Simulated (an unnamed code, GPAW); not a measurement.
# Cutoff, mesh and smearing for 1T-VSTe under 2H-WSe2, AA', part 2 of 3

Aim: the settings at which the work function of 1T-VSTe under 2H-WSe2, AA' stops moving.

GPAW 26.7.0 and the unnamed code; unnamed-code plane waves; layer without images along its normal, relaxation of atoms and in-plane cell, with D3(BJ) dispersion (the session's first sound run).

So far. Step 2 (Relaxation): The relaxation lowered the energy of the cell by 0.853 eV.

### Step 3. Plane waves, PBE

With the geometry fixed, the planar mean of the potential gives the vacuum level on each side.

This step: GPAW, PAW setups; slab in vacuum (GPAW 26.7.0).

The cell differs from the one that the last finished run ended in (c 44.272 → 25.509 Å).

The input, run.py:

```python
import json
import numpy as np
from ase import Atoms
from gpaw import GPAW, PW

slab = Atoms(
    ['Te', 'V', 'S', 'Se', 'W', 'Se'],
    positions=[
        [1.65722, 0.95680, 8.00000],
        [0.00000, -0.00000, 9.90977],
        [-0.00000, 1.91359, 11.21620],
        [-0.00000, -0.00000, 14.16407],
        [-0.00000, 1.91359, 15.83443],
        [-0.00000, -0.00000, 17.50877]],
    cell=[[3.31444, 0.0, -0.0], [-1.65722, 2.87039, 0.0], [-0.0, 0.0, 25.5088]],
    pbc=[True, True, False],
    magmoms=[0.0, 1.0, 0.0, 0.0, 0.0, 0.0])

slab.calc = GPAW(mode=PW(400), xc='PBE', kpts={'size': (9, 9, 1), 'gamma': True},
                 occupations={'name': 'fermi-dirac', 'width': 0.05}, nbands='140%',
                 convergence={'density': 1e-05}, maxiter=200,
                 poissonsolver={'dipolelayer': 'xy'},
                 symmetry={'tolerance': 1e-3}, txt='slab.txt')
result = {}
energy = slab.get_potential_energy()
fermi = slab.calc.get_fermi_level()
v = slab.calc.get_electrostatic_potential().mean((0, 1)) - fermi
n = slab.calc.get_pseudo_density().mean((0, 1))
L = slab.cell[2, 2]
z = np.arange(len(v)) * L / len(v)
low, high = slab.positions[:, 2].min(), slab.positions[:, 2].max()
below, above = np.interp([low - 5.8, high + 5.8], z, v)
slopes = [np.interp(x, z, np.gradient(v, z)) for x in (low - 5.8, high + 5.8)]
eps = np.array([[slab.calc.get_eigenvalues(k, s) for k in range(len(slab.calc.get_ibz_k_points()))]
                for s in range(slab.calc.get_number_of_spins())]) - fermi
top, bottom = eps[eps < 0].max(), eps[eps > 0].min()
dipole = slab.get_dipole_moment()[2]
print(f'energy {energy:.4f} eV, Fermi level {fermi:.4f} eV, dipole {dipole:.5f} e A')
print(f'potential 5.8 A off the faces, from the Fermi level: lower {below:.4f} eV, upper {above:.4f} eV')
print(f'slope of the potential there: lower {slopes[0]:.5f}, upper {slopes[1]:.5f} eV/A')
print(f'nearest levels on the mesh: {top:.4f} and {bottom:.4f} eV')
print('magnetic moment', round(slab.get_magnetic_moment(), 3))
result.update(energy=energy, fermi=fermi, dipole=dipole, below=below, above=above, slopes=slopes, edges=[top, bottom],
              z=z.tolist(), v=v.tolist(), n=n.tolist(), positions=slab.positions.tolist(),
              forces=slab.get_forces(apply_constraint=False).tolist(), moments=slab.get_magnetic_moments().tolist())
json.dump(result, open('result.json', 'w'))
```

The run is started by

```sh
$ OMP_NUM_THREADS=1 OPENBLAS_NUM_THREADS=1 python run.py
```

The log of the run:

```text
energy -37.6496 eV, Fermi level 1.8211 eV, dipole -0.03810 e A
potential 5.8 A off the faces, from the Fermi level: lower 4.1999 eV, upper 4.9219 eV
slope of the potential there: lower 0.00002, upper -0.00002 eV/A
nearest levels on the mesh: -0.1333 and 0.0000 eV
magnetic moment 0.81
```

Hardware: 1 thread of Arm Neoverse V1, shared host.

Numbers from this step:

| Item | Value |
| --- | --- |
| dipole along the normal | -0.03810 e·Å |
| levels nearest the Fermi level on the mesh | -0.1333, 9.61e-6 eV from the Fermi level |
| upper work function | 4.922 eV |
| lower work function | 4.200 eV |
| site moments | -0.03679, 0.7394, -0.005583, -9.24e-4, -0.001096, 3.84e-4 μB |
| sum of the site moments | 0.6953 μB |

The electrostatic potential energy of an electron (without an applied field's), less the Fermi level, planar mean oscillates, so the rows of the table below give means over windows of 1 Å about each position, cut where the curve ends. Its maxima inside the range that stand out by 2 % of the span (Å: eV): 9.0: -3.41, 10.5: -7.33, 12.6: 4.03, 14.9: -5.76, 16.8: -5.69. Its minima: 8.0: -24.6, 9.9: -13.7, 11.2: -17.5, 14.1: -20.4, 15.8: -21.6, 17.5: -20.4.

Electrostatic potential energy of an electron (without an applied field's), less the Fermi level, planar mean against z; means over each step:

z (Å), electrostatic potential energy of an electron (without an applied field's), less the Fermi level, planar mean (eV) and a bar from the least value:
```
        0        4.3 #############################
        1        4.2 #############################
        2        4.2 #############################
        3        4.2 #############################
        4        4.2 #############################
        5        4.2 #############################
        6        3.8 #############################
        7       -1.7 ######################
        8      -19.5 
        9       -5.8 #################
       10      -11.1 ##########
       11      -12.5 #########
       12       -0.4 #######################
       13        2.4 ###########################
       14      -13.8 #######
       15       -9.0 #############
       16      -16.9 ###
       17      -10.8 ###########
       18       -8.0 ##############
       19        4.0 #############################
       20        4.9 ##############################
       21        4.9 ##############################
       22        4.9 ##############################
       23        4.9 ##############################
       24        4.9 ##############################
       25        4.9 ##############################
```

The pseudo valence density, planar mean oscillates, so the rows of the table below give means over windows of 1 Å about each position, cut where the curve ends. Its maxima inside the range that stand out by 2 % of the span (Å: e/Å³): 7.4: 0.337, 8.5: 0.384, 10.0: 1.55, 13.8: 0.379, 15.7: 1.33, 17.9: 0.379. Its minima: 8.1: 0.131, 9.1: 0.311, 12.8: 0.0602, 14.2: 0.248, 17.4: 0.247.

The pseudo valence density, planar mean by z; means over each step:

```csv
z (Å),"pseudo valence density, planar mean (e/Å³)"
4,5.9e-5
5,1.0e-3
6,0.0176
7,0.183
8,0.239
9,0.395
10,1.11
11,0.457
12,0.215
13,0.124
14,0.319
15,0.536
16,1.01
17,0.422
18,0.279
19,0.0445
20,0.00231
21,1.2e-4
```

Site moment by atom:

```csv
atom,site moment (μB)
Te1,-0.037
V2,0.739
S3,-0.006
Se4,-0.001
W5,-0.001
Se6,0.000
```

Force by atom:

```csv
atom,x (eV/Å),y (eV/Å),z (eV/Å),size
Te1,0.000,0.000,-0.162,0.162
V2,0.000,0.000,-0.149,0.149
S3,0.000,0.000,0.083,0.083
Se4,0.000,0.000,0.020,0.020
W5,0.000,0.000,0.076,0.076
Se6,0.000,0.000,0.133,0.133
```

The potential is flat to 2.5e-5 eV/Å where it is read, so the vacuum is wide enough. The geometry is the other program's minimum (found with a dispersion term); here the largest force on a free atom is 0.16 eV/Å.

### Step 4. Cutoff 200

The cutoff limits how sharply the smooth valence waves can vary, which tells mostly near the atoms.

run.py: that of step 3 with these lines changed.

```diff
@@ -18,3 +18,3 @@
 
-slab.calc = GPAW(mode=PW(400), xc='PBE', kpts={'size': (9, 9, 1), 'gamma': True},
+slab.calc = GPAW(mode=PW(200), xc='PBE', kpts={'size': (9, 9, 1), 'gamma': True},
                  occupations={'name': 'fermi-dirac', 'width': 0.05}, nbands='140%',
```

The log of the run:

```text
energy -36.5173 eV, Fermi level 1.8330 eV, dipole -0.03825 e A
potential 5.8 A off the faces, from the Fermi level: lower 4.1949 eV, upper 4.9246 eV
slope of the potential there: lower -0.00028, upper 0.00074 eV/A
nearest levels on the mesh: -0.0068 and 0.0410 eV
magnetic moment 0.802
```

The run finished. A setting was moved off its sound value on purpose, so it serves as a test and not as the result.

The fault put into the input: a cutoff under that of the base run: the energy of the cell lies 1.1 eV from the base value (ecut = 200).

The two runs compared:

```csv
quantity,this run,sound run,difference
dipole along the normal (e·Å),-0.038247,-0.038102,-1.5e-4
upper work function (eV),4.9246,4.9219,0.00270
lower work function (eV),4.1949,4.1999,-0.00500
sum of the site moments (μB),0.68285,0.69534,-0.0125
```

### Step 5. Cutoff 300

The cutoff limits how sharply the smooth valence waves can vary, which tells mostly near the atoms.

run.py: that of step 4 with these lines changed.

```diff
@@ -18,3 +18,3 @@
 
-slab.calc = GPAW(mode=PW(200), xc='PBE', kpts={'size': (9, 9, 1), 'gamma': True},
+slab.calc = GPAW(mode=PW(300), xc='PBE', kpts={'size': (9, 9, 1), 'gamma': True},
                  occupations={'name': 'fermi-dirac', 'width': 0.05}, nbands='140%',
```

The log of the run:

```text
energy -37.4290 eV, Fermi level 1.8263 eV, dipole -0.03820 e A
potential 5.8 A off the faces, from the Fermi level: lower 4.1962 eV, upper 4.9192 eV
slope of the potential there: lower -0.00005, upper -0.00012 eV/A
nearest levels on the mesh: -0.0046 and 0.0404 eV
magnetic moment 0.804
```

The run finished. A setting was moved off its sound value on purpose, so it serves as a test and not as the result.

The fault put into the input: a cutoff under that of the base run: the energy of the cell lies 0.22 eV from the base value (ecut = 300).

Side by side:

```csv
quantity,this run,sound run,difference
dipole along the normal (e·Å),-0.038203,-0.038102,-1.0e-4
upper work function (eV),4.9192,4.9219,-0.00270
lower work function (eV),4.1962,4.1999,-0.00372
sum of the site moments (μB),0.68653,0.69534,-0.00881
```

### Step 6. Cutoff 700: ecut = 700

The cutoff limits how sharply the smooth valence waves can vary, which tells mostly near the atoms.

run.py: that of step 5 with these lines changed.

```diff
@@ -18,3 +18,3 @@
 
-slab.calc = GPAW(mode=PW(300), xc='PBE', kpts={'size': (9, 9, 1), 'gamma': True},
+slab.calc = GPAW(mode=PW(700), xc='PBE', kpts={'size': (9, 9, 1), 'gamma': True},
                  occupations={'name': 'fermi-dirac', 'width': 0.05}, nbands='140%',
```

The log of the run:

```text
energy -37.7244 eV, Fermi level 1.8210 eV, dipole -0.03800 e A
potential 5.8 A off the faces, from the Fermi level: lower 4.2003 eV, upper 4.9206 eV
slope of the potential there: lower 0.00004, upper -0.00003 eV/A
nearest levels on the mesh: -0.1341 and 0.0006 eV
magnetic moment 0.811
```

Numbers from this step:

| Item | Value |
| --- | --- |
| dipole along the normal | -0.03800 e·Å |
| levels nearest the Fermi level on the mesh | -0.1341, 5.86e-4 eV from the Fermi level |
| upper work function | 4.921 eV |
| site moments | -0.03693, 0.7410, -0.005644, -9.28e-4, -0.001097, 3.84e-4 μB |
| sum of the site moments | 0.6968 μB |

Table of electrostatic potential energy of an electron (without an applied field's), less the Fermi level, planar mean by z:

z (Å), electrostatic potential energy of an electron (without an applied field's), less the Fermi level, planar mean (eV) and a bar from the least value:
```
      0.0        4.6 ##############################
      0.5        4.2 #############################
      1.0        4.2 #############################
      1.5        4.2 #############################
      2.0        4.2 #############################
      2.5        4.2 #############################
      3.0        4.2 #############################
      3.5        4.2 #############################
      4.0        4.2 #############################
      4.5        4.2 #############################
      5.0        4.2 #############################
      5.5        4.1 #############################
      6.0        3.9 #############################
      6.5        3.1 ############################
      7.0       -0.4 #########################
      7.5      -11.5 #############
      8.0      -24.6 
      8.5      -12.0 #############
      9.0       -3.5 #####################
      9.5       -8.3 #################
     10.0      -13.4 ###########
     10.5       -7.5 #################
     11.0      -14.4 ##########
     11.5      -10.7 ##############
     12.0        1.2 ##########################
     12.5        3.9 #############################
     13.0        3.2 ############################
     13.5       -2.3 #######################
     14.0      -17.7 #######
     14.5      -13.0 ############
     15.0       -5.9 ###################
     15.5      -16.0 #########
     16.0      -20.0 #####
     16.5       -7.8 #################
     17.0       -8.3 #################
     17.5      -20.3 ####
     18.0       -6.6 ##################
     18.5        2.2 ###########################
     19.0        4.3 #############################
     19.5        4.8 ##############################
     20.0        4.9 ##############################
     20.5        4.9 ##############################
     21.0        4.9 ##############################
     21.5        4.9 ##############################
     22.0        4.9 ##############################
     22.5        4.9 ##############################
     23.0        4.9 ##############################
     23.5        4.9 ##############################
     24.0        4.9 ##############################
     24.5        4.9 ##############################
     25.0        4.9 ##############################
```

The pseudo valence density, planar mean oscillates, so the rows of the table below give means over windows of 2.23 Å about each position, cut where the curve ends. Its maxima inside the range that stand out by 2 % of the span (Å: e/Å³): 7.5: 0.339, 8.6: 0.386, 9.9: 1.59, 13.7: 0.375, 15.8: 1.38, 17.9: 0.379. Its minima: 8.0: 0.113, 9.1: 0.305, 12.6: 0.0590, 14.2: 0.221, 17.5: 0.214.

The pseudo valence density, planar mean by z; means over each step:

```csv
z (Å),"pseudo valence density, planar mean (e/Å³)"
3.34,2.4e-5
5.57,0.0134
7.80,0.252
10.03,0.752
12.26,0.198
14.49,0.447
16.72,0.639
18.95,0.102
21.18,2.0e-4
23.41,0
```

Force by atom:

```csv
atom,x (eV/Å),y (eV/Å),z (eV/Å),size
Te1,0.000,0.000,-0.160,0.160
V2,0.000,0.000,-0.155,0.155
S3,0.000,0.000,0.088,0.088
Se4,0.000,0.000,0.019,0.019
W5,0.000,0.000,0.076,0.076
Se6,0.000,0.000,0.132,0.132
```

The upper face's work function is 4.921 eV, against 4.922 eV in the first plane-wave PBE run at this geometry.

### Step 7. K mesh 3×3

The mesh in the plane samples the bands: a metal's Fermi level needs it dense, and band edges must lie on it.

run.py: that of step 6 with these lines changed.

```diff
@@ -18,3 +18,3 @@
 
-slab.calc = GPAW(mode=PW(700), xc='PBE', kpts={'size': (9, 9, 1), 'gamma': True},
+slab.calc = GPAW(mode=PW(400), xc='PBE', kpts={'size': (3, 3, 1), 'gamma': True},
                  occupations={'name': 'fermi-dirac', 'width': 0.05}, nbands='140%',
```

The log of the run:

```text
energy -37.6656 eV, Fermi level 1.7711 eV, dipole -0.03637 e A
potential 5.8 A off the faces, from the Fermi level: lower 4.2136 eV, upper 4.9027 eV
slope of the potential there: lower 0.00002, upper -0.00002 eV/A
nearest levels on the mesh: -0.0761 and 0.3180 eV
magnetic moment 0.224
```

The run finished with changed settings (kpts = [3, 3]); it serves as a test.

The two runs compared:

```csv
quantity,this run,sound run,difference
dipole along the normal (e·Å),-0.036372,-0.038102,0.00173
upper work function (eV),4.9027,4.9219,-0.0192
lower work function (eV),4.2136,4.1999,0.0137
sum of the site moments (μB),0.21839,0.69534,-0.477
```

One result that differs is the sum of the site moments, 0.218 μB against 0.695 μB.

### Step 8. K mesh 5×5

The mesh in the plane samples the bands: a metal's Fermi level needs it dense, and band edges must lie on it.

run.py: that of step 7 with these lines changed.

```diff
@@ -18,3 +18,3 @@
 
-slab.calc = GPAW(mode=PW(400), xc='PBE', kpts={'size': (3, 3, 1), 'gamma': True},
+slab.calc = GPAW(mode=PW(400), xc='PBE', kpts={'size': (5, 5, 1), 'gamma': True},
                  occupations={'name': 'fermi-dirac', 'width': 0.05}, nbands='140%',
```

The log of the run:

```text
energy -37.6550 eV, Fermi level 1.6935 eV, dipole -0.03719 e A
potential 5.8 A off the faces, from the Fermi level: lower 4.3327 eV, upper 5.0374 eV
slope of the potential there: lower 0.00002, upper -0.00003 eV/A
nearest levels on the mesh: -0.0118 and 0.2852 eV
magnetic moment 0.699
```

The run finished with changed settings (kpts = [5, 5]); it serves as a test.

Side by side:

```csv
quantity,this run,sound run,difference
dipole along the normal (e·Å),-0.037194,-0.038102,9.1e-4
upper work function (eV),5.0374,4.9219,0.116
lower work function (eV),4.3327,4.1999,0.133
sum of the site moments (μB),0.61162,0.69534,-0.0837
```

One result that differs is the sum of the site moments, 0.612 μB against 0.695 μB.

### Step 9. K mesh 14×14: kpts = [14, 14]

The mesh in the plane samples the bands: a metal's Fermi level needs it dense, and band edges must lie on it.

run.py: that of step 8 with these lines changed.

```diff
@@ -18,3 +18,3 @@
 
-slab.calc = GPAW(mode=PW(400), xc='PBE', kpts={'size': (5, 5, 1), 'gamma': True},
+slab.calc = GPAW(mode=PW(400), xc='PBE', kpts={'size': (14, 14, 1), 'gamma': True},
                  occupations={'name': 'fermi-dirac', 'width': 0.05}, nbands='140%',
```

The log of the run:

```text
energy -37.6457 eV, Fermi level 1.8132 eV, dipole -0.03897 e A
potential 5.8 A off the faces, from the Fermi level: lower 4.1990 eV, upper 4.9376 eV
slope of the potential there: lower 0.00002, upper -0.00002 eV/A
nearest levels on the mesh: -0.0070 and 0.0146 eV
magnetic moment 0.816
```

Numbers from this step:

```
dipole along the normal                    : -0.03897 e·Å
levels nearest the Fermi level on the mesh : -0.007010, 0.01463 eV from the Fermi level
upper work function                        : 4.938 eV
lower work function                        : 4.199 eV
site moments                               : -0.03618, 0.7385, -0.003218, -5.70e-4, -6.10e-4, 3.29e-4 μB
sum of the site moments                    : 0.6983 μB
```

The upper face's work function is 4.938 eV, against 4.922 eV in the first plane-wave PBE run at this geometry.

(Continued in part 3 of 3.)

[Logs are printed without paths, hosts, clocks, repeated set-up lines and the standing remarks that a program may print on its own settings, such as how far it seeks lower states.]

[Hosts, paths, dates, database ids (printed as entryN), source tags and the programs' standing remarks are cut or masked in the printed files.]
